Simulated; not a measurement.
# 1T-TaSeTe monolayer in a perpendicular field

What dipole does a perpendicular field induce in the 1T-TaSeTe monolayer? A positive field points along +c.

Program: an electronic-structure code. Level of theory: plane-wave DFT, PBE-D3(BJ), built-in PAW. Results are calculated unless marked as measured.

**1. Starting point**

The cell holds 3 atoms: 1 Te, 1 Ta and 1 Se. Its edges and angles: a = 3.828 Å, b = 3.828 Å, c = 38.161 Å, α = 90.0°, β = 90.0°, γ = 120.0°. Vacuum lies along c.

**2. Relaxing the slab**

The starting cell is a guess, so the in-plane lattice and the atoms are relaxed first, with the slab cut off from its images along the normal.

input.yaml

```yaml
crystal:
  lattice:
    - [3.827645, 0.0, 0.0]
    - [-1.9138225, 3.3148378067, 0.0]
    - [0.0, 0.0, 38.1605983637]
  atoms:
    - { symbol: Te, position: [0.6666666667, 0.3333333333, 0.453347189] }
    - { symbol: Ta, position: [0.0, 0.0, 0.5037622936], spin: 1.0 }
    - { symbol: Se, position: [0.3333333333, 0.6666666667, 0.546652811] }
  periodic: [true, true, false]
magnetization:
  spin_polarized: true
kpoints:
  mp_grid: { grid: [12, 12, 1] }
hamiltonian:
  xc: pbe
  dispersion: d3bj
scf:
  occupations: { method: fermi_dirac, width: 0.05 }
  convergence: { dr2_threshold: 1.0e-09 }
relax:
  f_tol: 0.004
  max_steps: 90
  cell: {}
output:
  write_potential: true
  write_density: true
  volumetric_format: npy
```

Started as:

```console
> dft run input.yaml --threads 2 --pin off --max-ram 3072MiB --backend cpu --events-out ev --progress --plain --runs-dir out
```

Numbers of over 12 decimals in the logs are rounded to 6 here.

Log:

```text
Warning: relax.cell: scf.convergence.dr2_threshold = 1e-9 eV is looser than the 1.6314116076e-10 eV advised for a relaxation that steers and ends on the stress (1e-10 eV for each atom of the cell: 3, times the square of relax.cell.stress_2d_tol = 0.05 N/m over 13.6 Å (the atoms' height at the walk's start and 5 Å past either face), 3.687e-2 GPa, over a crystal's default 0.05). What an SCF threshold leaves in a stress goes as its square root, and in the free energy as the threshold itself, and one threshold admits the most on a small cell: [figures from the program's tests cut] Set scf.convergence.dr2_threshold to 1.6314116076e-10 eV or tighter. [rest of the remark cut]
Engine: dft, aarch64-unknown-linux-gnu
Pseudopotentials: kind: paw
Pseudopotential: Te, paw, valence charge 16, recommended cutoff 420 eV (normal), Te.paw
Pseudopotential: Ta, paw, valence charge 13, recommended cutoff 420 eV (normal), Ta.paw
Pseudopotential: Se, paw, valence charge 16, recommended cutoff 420 eV (normal), Se.paw
Functional definition: PBE
  parameter kappa = 0.804
  parameter beta = 0.066725
  exchange = pbe_x(kappa = kappa, mu = beta*pi^2/3)
  correlation = pbe_c(beta = beta)
Crystal: 3 atoms, lattice volume = 484.183 Å³
Basis set: ecut = 420 eV, 9451 PW (Γ), exchange–correlation on 54×54×512 points (8 copies of the dense FFT grid, shifted against one another)
Bands: 28, of which v1, the nominal top of the filled ones, is band 23 counted from 1 (22 counted from 0)
Symmetry: 6 space group operations
Space group: P3m1 (ITA 156), of the structure as read, at distance tolerance 7.9e-5 Å
Magnetic group: BNS 156.49 (UNI 1279), of the structure as read, at distance tolerance 7.9e-5 Å
k-points: 19 of 144 (time reversal used)
Non-local potential: Te, projectors of the file, l = 0: 2, l = 1: 2, l = 2: 2, l = 3: 2
Non-local potential: Ta, projectors of the file, l = 0: 3, l = 1: 2, l = 2: 2, l = 3: 1
Non-local potential: Se, projectors of the file, l = 0: 2, l = 1: 2, l = 2: 3, l = 3: 1
PAW form: soft (Blöchl's): semilocal exchange-correlation on the pseudo side does not see the compensation charge
PAW one-centre angular grid: Te, 590 points (default); XC on 64 Gauss nodes
PAW one-centre angular grid: Ta, 590 points (default); XC on 64 Gauss nodes
PAW one-centre angular grid: Se, 590 points (default); XC on 64 Gauss nodes
Initial density: superposition of atomic densities (neutral atoms: chi_scale 0, normalization atom)
Starting moments: Σ|m| = 1 μB on 1 of 3 sites
Initial wavefunctions: pseudopotential atomic-orbital guess
Functional: x = pbe(κ = 0.804, μ = 0.219515), c = pbe(β = 0.066725)
SCF iter   1: F=—  HF=-22383.635191 eV  |F-HF|=—  |Δ(HF+E_count)|=         —  Δρ=7.75e-3 (↑7.75e-3 ↓6.26e-3)  dr2=1.43e0  dr2_m=2.39e-2  M=0.591 μB ∫|m|=0.790 μB  β_m=0.30  ethr=3.10e-3  ⟨swp⟩=15.3  Hψ=6933  notcnv=0
Mixer restart at iter 1: flushing history
preconditioner: auto → LDOS  [metal: Δε(μ)=0.036 eV  Ē_g=7.602 eV  σ=0.050 eV  W_gap=0.18  n_scr=22 (ndim 8)  ℏωp=7.0 eV  f_vac=0.796  D(μ)=2.11/eV (n_scr^D=10)]
spin=Collinear: LDOS preconditioning applied to the charge; magnetization (m = ρ↑ − ρ↓) channel mixes plain (no charge-response kernel on spin).
SCF iter   2: F=—  HF=-22383.430418 eV  |F-HF|=—  |Δ(HF+E_count)|=   2.05e-1  Δρ=5.42e-3 (↑5.42e-3 ↓4.35e-3)  dr2=6.10e-1  dr2_m=1.34e-2  M=0.553 μB ∫|m|=0.757 μB  β_m=0.55  ethr=3.10e-3  ⟨swp⟩=2.2  Hψ=1738  notcnv=0  defer=10
SCF iter   3: F=—  HF=-22383.335992 eV  |F-HF|=—  |Δ(HF+E_count)|=   9.44e-2  Δρ=1.49e-3 (↑1.49e-3 ↓1.20e-3)  dr2=2.03e-2  dr2_m=2.31e-3  M=0.441 μB ∫|m|=0.645 μB  β_m=0.58  ethr=1.35e-3  ⟨swp⟩=4.1  Hψ=2091  notcnv=0  defer=11
SCF iter   4: F=—  HF=-22383.356517 eV  |F-HF|=—  |Δ(HF+E_count)|=         —  Δρ=1.45e-3 (↑1.45e-3 ↓1.26e-3)  dr2=1.63e-3  dr2_m=7.53e-3  M=0.273 μB ∫|m|=0.433 μB  β_m=0.58  ethr=4.51e-5  ⟨swp⟩=3.5  Hψ=2493  notcnv=0  defer=9
SCF iter   5: F=—  HF=-22383.359434 eV  |F-HF|=—  |Δ(HF+E_count)|=   2.92e-3  Δρ=9.31e-4 (↑9.31e-4 ↓8.97e-4)  dr2=2.79e-4  dr2_m=3.61e-3  M=0.225 μB ∫|m|=0.357 μB  β_m=0.66  ethr=3.62e-6  ⟨swp⟩=3.1  Hψ=1978  notcnv=0  defer=9
SCF iter   6: F=—  HF=-22383.362956 eV  |F-HF|=—  |Δ(HF+E_count)|=   3.52e-3  Δρ=4.33e-4 (↑4.33e-4 ↓3.81e-4)  dr2=9.28e-5  dr2_m=7.31e-4  M=0.132 μB ∫|m|=0.207 μB  β_m=0.89  ethr=6.20e-7  ⟨swp⟩=4.1  Hψ=2638  notcnv=0  defer=9
SCF iter   7: F=—  HF=-22383.364227 eV  |F-HF|=—  |Δ(HF+E_count)|=   1.27e-3  Δρ=1.88e-4 (↑1.25e-4 ↓1.88e-4)  dr2=1.43e-4  dr2_m=1.04e-4  M=0.056 μB ∫|m|=0.085 μB  β_m=0.95  ethr=2.06e-7  ⟨swp⟩=4.2  Hψ=2663  notcnv=0  defer=7
SCF iter   8: F=—  HF=-22383.364480 eV  |F-HF|=—  |Δ(HF+E_count)|=   2.54e-4  Δρ=4.51e-5 (↑3.99e-5 ↓4.51e-5)  dr2=3.52e-6  dr2_m=7.24e-6  M=0.012 μB ∫|m|=0.017 μB  β_m=0.97  ethr=2.06e-7  ⟨swp⟩=3.4  Hψ=2345  notcnv=0  defer=7
SCF iter   9: F=—  HF=-22383.364495 eV  |F-HF|=—  |Δ(HF+E_count)|=   1.43e-5  Δρ=1.28e-5 (↑1.28e-5 ↓1.15e-5)  dr2=2.58e-6  dr2_m=2.69e-7  M=-0.002 μB ∫|m|=0.004 μB  β_m=0.82  ethr=7.82e-9  ⟨swp⟩=4.7  Hψ=2669  notcnv=0  defer=7
SCF iter  10: F=—  HF=-22383.364494 eV  |F-HF|=—  |Δ(HF+E_count)|=   3.31e-7  Δρ=5.59e-6 (↑5.59e-6 ↓5.57e-6)  dr2=7.17e-8  dr2_m=1.27e-7  M=-0.002 μB ∫|m|=0.003 μB  β_m=0.84  ethr=5.74e-9  ⟨swp⟩=2.9  Hψ=2161  notcnv=0  defer=7
SCF iter  11: F=—  HF=-22383.364495 eV  |F-HF|=—  |Δ(HF+E_count)|=   4.83e-7  Δρ=1.26e-6 (↑1.08e-6 ↓1.26e-6)  dr2=7.39e-9  dr2_m=5.38e-9  M=-0.000 μB ∫|m|=0.000 μB  β_m=0.81  ethr=1.59e-10  ⟨swp⟩=4.2  Hψ=2645  notcnv=0  defer=7
SCF iter  12: F=—  HF=-22383.364495 eV  |F-HF|=—  |Δ(HF+E_count)|=   1.55e-8  Δρ=3.86e-7 (↑3.86e-7 ↓3.18e-7)  dr2=6.68e-10  dr2_m=4.97e-10  M=0.000 μB ∫|m|=0.000 μB  β_m=0.84  ethr=1.64e-11  ⟨swp⟩=3.4  Hψ=2376  notcnv=0  defer=7
SCF iter  13: F=—  HF=-22383.364495 eV  |F-HF|=—  |Δ(HF+E_count)|=   4.52e-9  Δρ=1.86e-7 (↑1.81e-7 ↓1.86e-7)  dr2=5.71e-11  dr2_m=1.38e-10  M=0.000 μB ∫|m|=0.000 μB  β_m=0.82  ethr=1.48e-12  ⟨swp⟩=3.3  Hψ=2423  notcnv=0  defer=7
SCF iter  14: F=-22383.364495 eV  HF=-22383.364495 eV  |F-HF|=4.00e-11  |Δ(HF+E_count)|=   1.01e-9  Δρ=4.55e-8 (↑4.01e-8 ↓4.55e-8)  dr2=8.52e-12  dr2_m=7.01e-12  M=0.000 μB ∫|m|=0.000 μB  ethr=1.00e-12  ⟨swp⟩=7.8  Hψ=6860  notcnv=0
[...]
relax step   4: F+E_penalty+E_count = -22383.91945835 eV  Δ(F+E_penalty+E_count) = -3.592e-2 eV  max|allowed force component| = 6.367e-2 eV/Å  Δτ_max = 0.0620 Å  P = +0.680 N/m  Ω = 410.396 Å³  energy of the carried Pulay correction = +2.049e-3 eV  fix = [c, alpha, beta]  reactions: c +0.000 N/m  (11 SCF iters, accepted)
[...]
relax step   5: F+E_penalty+E_count = -22383.92257825 eV  Δ(F+E_penalty+E_count) = -3.120e-3 eV  max|allowed force component| = 1.103e-2 eV/Å  Δτ_max = 0.0118 Å  P = -0.062 N/m  Ω = 416.859 Å³  energy of the carried Pulay correction = +1.856e-3 eV  fix = [c, alpha, beta]  reactions: c -0.000 N/m  (10 SCF iters, accepted)
[...]
relax step   6: F+E_penalty+E_count = -22383.92260746 eV  Δ(F+E_penalty+E_count) = -2.920e-5 eV  max|allowed force component| = 6.161e-4 eV/Å  Δτ_max = 0.0002 Å  P = -0.004 N/m  Ω = 416.532 Å³  energy of the carried Pulay correction = +1.866e-3 eV  fix = [c, alpha, beta]  reactions: c -0.000 N/m  (7 SCF iters, accepted)
Basis set: ecut = 420 eV, 8041 PW (Γ), exchange–correlation on 48×48×512 points (8 copies of the dense FFT grid, shifted against one another)
Initial wavefunctions: pseudopotential atomic-orbital guess (no wavefunctions were taken with the density)
iter 1 solved again at ethr=3.25e-7 eV; its pass at ethr=3.10e-3 eV (dr2=1.46e-4 eV) is discarded
SCF iter   1: F=—  HF=-22383.921189 eV  |F-HF|=—  |Δ(HF+E_count)|=         —  Δρ=2.41e-5 (↑2.41e-5 ↓2.41e-5)  dr2=1.20e-6  dr2_m=7.28e-11  M=0.000 μB ∫|m|=0.000 μB  β_m=0.65  ethr=3.25e-7  ⟨swp⟩=7.2  Hψ=11914  notcnv=0
preconditioner: auto → LDOS  [metal: Δε(μ)=0.046 eV  Ē_g=8.141 eV  σ=0.050 eV  W_gap=0.23  n_scr=18 (ndim 8)  ℏωp=7.5 eV  f_vac=0.801  D(μ)=1.98/eV (n_scr^D=10)]
spin=Collinear: LDOS preconditioning applied to the charge; magnetization (m = ρ↑ − ρ↓) channel mixes plain (no charge-response kernel on spin).
SCF iter   2: F=—  HF=-22383.921272 eV  |F-HF|=—  |Δ(HF+E_count)|=   8.33e-5  Δρ=8.44e-6 (↑8.44e-6 ↓8.44e-6)  dr2=2.25e-7  dr2_m=3.99e-11  M=0.000 μB ∫|m|=0.000 μB  β_m=0.52  ethr=2.66e-9  ⟨swp⟩=3.7  Hψ=2423  notcnv=0
SCF iter   3: F=—  HF=-22383.921272 eV  |F-HF|=—  |Δ(HF+E_count)|=   3.18e-7  Δρ=3.25e-6 (↑3.25e-6 ↓3.23e-6)  dr2=2.30e-8  dr2_m=2.29e-11  M=0.000 μB ∫|m|=0.000 μB  β_m=0.59  ethr=4.99e-10  ⟨swp⟩=2.8  Hψ=2226  notcnv=0
SCF iter   4: F=—  HF=-22383.921272 eV  |F-HF|=—  |Δ(HF+E_count)|=   8.21e-8  Δρ=5.15e-7 (↑5.15e-7 ↓5.07e-7)  dr2=1.78e-9  dr2_m=1.10e-11  M=0.000 μB ∫|m|=0.000 μB  β_m=0.67  ethr=5.10e-11  ⟨swp⟩=3.2  Hψ=2255  notcnv=0
SCF iter   5: F=-22383.921272 eV  HF=-22383.921272 eV  |F-HF|=1.04e-9  |Δ(HF+E_count)|=   3.57e-9  Δρ=1.02e-7 (↑9.12e-8 ↓1.02e-7)  dr2=5.06e-10  dr2_m=2.42e-12  M=0.000 μB ∫|m|=0.000 μB  ethr=2.22e-12  ⟨swp⟩=13.3  Hψ=8775  notcnv=0
the starting moments were not kept: the SCF closed with an absolute magnetisation of 1.0e-5 μB, where they sum to 1 μB in size (1 site). That is at most 0.1 of that sum. Measured as dr2_m measures the in/out step, that magnetisation stands 1.4e-11 eV from none, at or under the dr2_threshold of 1.0e-9 eV: it is no larger than a step whose dr2_m would equal this threshold.
SCF 7 converged in 5 iterations: F = -22383.921272 eV  dr2 = 5.06e-10
relax step   7: F+E_penalty+E_count = -22383.92127242 eV  Δ(F+E_penalty+E_count) = +1.335e-3 eV  max|allowed force component| = 2.825e-4 eV/Å  Δτ_max = 0.0000 Å  P = -0.014 N/m  Ω = 416.532 Å³  fix = [c, alpha, beta]  reactions: c -0.000 N/m  stress off target by 1.41e-2 N/m on what of the cell is left free  SCF on the basis re-selected at this cell (its energy is not comparable with the rows above)  (5 SCF iters)
basis re-selected at this cell: Δ(F+E_penalty+E_count) = +1.335e-3 eV, ΔP = -0.010 N/m vs the last step (what re-selecting the basis moved, of the pressure what is left beyond the Pulay correction that the steps carried, after the strain that the cell walked since its last selection, with what the two solves' SCF thresholds leave and, on support functions, any second-order correction that the steps lacked; it is no measure of the basis error at this ecutwfc). The dense FFT grid was sized anew with the basis: this SCF ran on 24×24×256 points, the steps before it on 27×27×256, so part of this shift can come from that change (see relax.cell in the input reference). [rest of the remark cut]
WARN: The input density's exchange-correlation potential varies sharply where the density is thin. Do not read a vacuum level from v_tot or v_xc, or from such a field of the output density. On a cell that repeats whose density bears no net charge and no dipole along the vacuum's axis use v_es (v_loc + v_h of the components); under efield.dipole_correction with no amplitude use v_es + v_field, which holds any external [...]
SCF converged after 5 iterations
Magnetization: 0.0000 μB (22.5000 up, 22.5000 down)
Absolute magnetization: 0.0000 μB (∫|ρ↑−ρ↓|, with the PAW one-centre terms)
Spin contamination: 0.0000 ħ² per cell (⟨S²⟩ above its minimum at these occupations)
Per-site moments (μB) at R_I (Å): [(-6.360204026458381e-7, 1.152489), (5.1045255283668486e-6, 1.072439), (-1.2152072822396364e-8, 1.072439)]
Free energy (F): -22383.921272 eV
Harris-Foulkes:  -22383.921272 eV  (|F-HF|=1.04e-9)
Internal energy: -22383.904829 eV  (E = F + TS)
E sigma→0 (E₀):  -22383.913051 eV
Entropy (-TS):   -0.016444 eV (-5.481 meV/atom)
Fermi energy:    -4.417000 eV
--- Per-component energies (eV) ---
  E_band       = -1485.873356
  E_kinetic    = 665.611313
  E_local      = -134206.953922  (includes V_loc(G=0)·N_el)
  E_nonlocal   = -891.549838
  E_hartree    = 66814.151533
  E_xc         = -447.313536
  E_vxc        = -406.828922  (∫ρ·V_xc dr)
  E_paw        = -14970.507031  (= ΣΔE_a)
  E_vpaw       = -274.452030  (= ΣTr[D̂ρ^β])
  E_aug_tail   = -0.000608  (compensation charges beyond the density's cutoff)
  E_ewald      = 60653.679315
  E_disp       = -1.022055  (pairwise vdW)
  E_smearing   = -0.016444  (= −TS)
  E_closure    = -0.000000  (closes the sum)
  Σ components = -22383.921272   (vs F -22383.921272, Δ=0.00e0)
--- Forces (eV/Å), atoms counted from 1 ---
  atom   1  Te    -0.00000000     0.00000000     0.00004692
  atom   2  Ta     0.00000000    -0.00000000     0.00023744
  atom   3  Se     0.00000000    -0.00000000    -0.00028156
  max |Σ_I F_I| component: 2.80e-6 eV/Å
--- 2D stress c σ (N/m, compression-positive) ---
       -0.014141      -0.000000       0.000000
       -0.000000      -0.014141       0.000000
        0.000000       0.000000      -0.000000
  P = ½ c Tr σ = -0.0141 N/m
--- Band table (eV; the first three rows and the last of 38) ---
  k-point 0 ↑: bands = [... 19 lower, -7.0256, -4.3891, -4.2222, -4.2222, -3.7675, -3.7675, -1.0002, -0.3992, ... 1 higher]
  k-point 1 ↑: bands = [... 19 lower, -6.6426, -5.0699, -4.6567, -4.3709, -3.5082, -3.3511, -0.9733, -0.7897, ... 1 higher]
  k-point 2 ↑: bands = [... 19 lower, -6.6189, -6.1908, -5.1405, -4.5533, -3.3218, -2.9305, -1.5414, -0.6116, ... 1 higher]
  k-point 18 ↓: bands = [... 19 lower, -7.8390, -7.6519, -7.4198, -3.3158, -3.0677, -3.0558, -0.9074, -0.4039, ... 1 higher]
  the weakly bound empty levels are not read free of the cell's end (no_gap_told)
--- Relaxed structure (6 steps of the walk, 6 accepted, 1 SCFs on fresh bases) ---
  F+E_penalty+E_count = -22383.92127242 eV   max|allowed force component| = 2.825e-4 eV/Å   (the final SCF, on the basis selected at the relaxed cell)
  cell:  # Å, volume = 416.5319 Å³
    - [3.550187, 0.0, 0]
    - [-1.775094, 3.074552, 0]
    - [0, 0, 38.1605983637]
  atoms:
    - { symbol: Te, position: [0.666667, 0.333333, 0.454115] }
    - { symbol: Ta, position: [-1.125171050394536e-19, 0, 0.503868] }
    - { symbol: Se, position: [0.333333, 0.666667, 0.545779] }
```

It took 3.7 min on 2 threads of Arm Neoverse V1, shared host; peak memory 0.95 GiB; 7.4 min of CPU time.

Step by step:

```csv
step,energy less that of the first step (eV),largest force component (eV/Å),volume (Å³)
1,0.0000,1.5824,484.18
2,-0.3104,0.7661,469.91
3,-0.5190,0.2119,438.01
4,-0.5550,0.0637,410.40
5,-0.5581,0.0110,416.86
6,-0.5581,0.0006,416.53
7*,-0.5568,0.0003,416.53
```

Relaxation steps marked * repeat the geometry before them on a plane-wave basis chosen anew for their cell, so energy and pressure can jump there.

Forces are held to the 6 operations that the run works with; a distortion that breaks them can't arise in this run.

```csv
cell as run,before,after,change
a (Å),3.828,3.550,-7.2 %
b (Å),3.828,3.550,-7.2 %
```

The atoms that moved most (Å, along periodic axes as changes of fractional coordinates times the final cell, across vacuum about the mean position):

```csv
atom,dx,dy,dz,length
Se3,0.000,0.000,-0.033,0.033
Te1,0.000,0.000,0.029,0.029
```

The relaxed structure:

```cif
data_structure
_symmetry_space_group_name_H-M 'P 1'
_symmetry_Int_Tables_number 1
_cell_length_a 3.5502
_cell_length_b 3.5502
_cell_length_c 38.1606
_cell_angle_alpha 90.000
_cell_angle_beta 90.000
_cell_angle_gamma 120.000
_cell_volume 416.53
loop_
_atom_site_label
_atom_site_type_symbol
_atom_site_fract_x
_atom_site_fract_y
_atom_site_fract_z
_atom_site_occupancy
Te1 Te 0.66667 0.33333 0.45412 1
Ta2 Ta 0.00000 0.00000 0.50387 1
Se3 Se 0.33333 0.66667 0.54578 1
```

Numbers from this step:

* energy at zero smearing: -22383.9131 eV

The lattice constant a goes from 3.828 to 3.550 Å.

(Continued in part 2 of 2.)

[Logs are printed without paths, hosts, clocks, repeated set-up lines and the standing remarks that a program may print on its own settings, such as how far it seeks lower states.]

[Hosts, paths, dates, database ids (printed as entryN), source tags and the programs' standing remarks are cut or masked in the printed files.]

[Maps of the electrostatic potential energy from the program leave out the sawtooth potential of an applied field or a dipole correction, so their vacuum need not be flat; planar profiles and work functions include it.]
